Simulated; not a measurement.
# Calculated records

```cif
data_pb
_symmetry_space_group_name_H-M 'P 1'
_symmetry_Int_Tables_number 1
_cell_length_a 3.5002
_cell_length_b 14.4316
_cell_length_c 25.4039
_cell_angle_alpha 90.000
_cell_angle_beta 90.000
_cell_angle_gamma 90.000
_cell_volume 1283.23
loop_
_atom_site_label
_atom_site_type_symbol
_atom_site_fract_x
_atom_site_fract_y
_atom_site_fract_z
_atom_site_occupancy
Pb1 Pb 0.50000 0.38235 0.33459 1
Pb2 Pb 0.00000 0.17647 0.35822 1
Pb3 Pb 0.50000 0.97059 0.38185 1
Pb4 Pb 0.00000 0.76471 0.40548 1
Pb5 Pb 0.50000 0.55882 0.42911 1
Pb6 Pb 0.00000 0.35142 0.44725 1
Pb7 Pb 0.50000 0.14386 0.47315 1
Pb8 Pb 0.00000 0.93597 0.49570 1
Pb9 Pb 0.50000 0.72950 0.52214 1
Pb10 Pb 0.00000 0.52194 0.54734 1
Pb11 Pb 0.50000 0.32138 0.57232 1
Pb12 Pb 0.00000 0.10906 0.58753 1
Pb13 Pb 0.50000 0.90173 0.60815 1
Pb14 Pb 0.00000 0.68628 0.64104 1
Pb15 Pb 0.50000 0.49467 0.66079 1
_calc_subject 'Simulated STM of Pb(322)'
_calc_method 'plane-wave DFT, r2SCAN, built-in PAW; Tersoff-Hamann images (and 2 further levels or steps)'
_calc_program 'unnamed code'
_calc_settings_of_one_run 'cutoff 500 eV, 18×4×1 k-mesh, Fermi-Dirac occupations, smearing width 0.05 eV, surface Pb(322), biases (-0.05, -0.4, -1.2, 0.05, 0.4, 1.2) V, heights (3.5) Å, PAW set soft 2'
_calc_cost '4 runs, 46 min in all on 4 threads of Intel Xeon Platinum 8488C (Sapphire Rapids), shared host (the runs of this entry)'
_calc_notes 'The program’s warnings: xc potential rough in thin density. Windows of 0.1 eV or less hold few states of the mesh, so their images are sensitive to sampling. The in-plane cell was held at the value typed in, not relaxed. Spin-orbit coupling is left out, which matters for the bands of elements this heavy.'
_calc_work_function '3.82 eV'
_calc_filled_states_sample_bias_minus_0p05_v_setpoint_the_mean_density_at_3p5_a 'corrugation 1.7 Å, highest over Pb'
_calc_filled_states_sample_bias_minus_0p4_v_setpoint_the_mean_density_at_3p5_a 'corrugation 1.5 Å, highest over Pb'
_calc_filled_states_sample_bias_minus_1p2_v_setpoint_the_mean_density_at_3p5_a 'corrugation 1.8 Å, highest over Pb'
_calc_empty_states_sample_bias_plus_0p05_v_setpoint_the_mean_density_at_3p5_a 'corrugation 1.4 Å, highest 1.8 Å off the nearest upper atom (Pb)'
_calc_empty_states_sample_bias_plus_0p4_v_setpoint_the_mean_density_at_3p5_a 'corrugation 1.7 Å, highest over Pb'
_calc_empty_states_sample_bias_plus_1p2_v_setpoint_the_mean_density_at_3p5_a 'corrugation 1.9 Å, highest over Pb'
```

[Logs are printed without paths, hosts, clocks, repeated set-up lines and the standing remarks that a program may print on its own settings, such as how far it seeks lower states.]

[Hosts, paths, dates, database ids (printed as entryN), source tags and the programs' standing remarks are cut or masked in the printed files.]
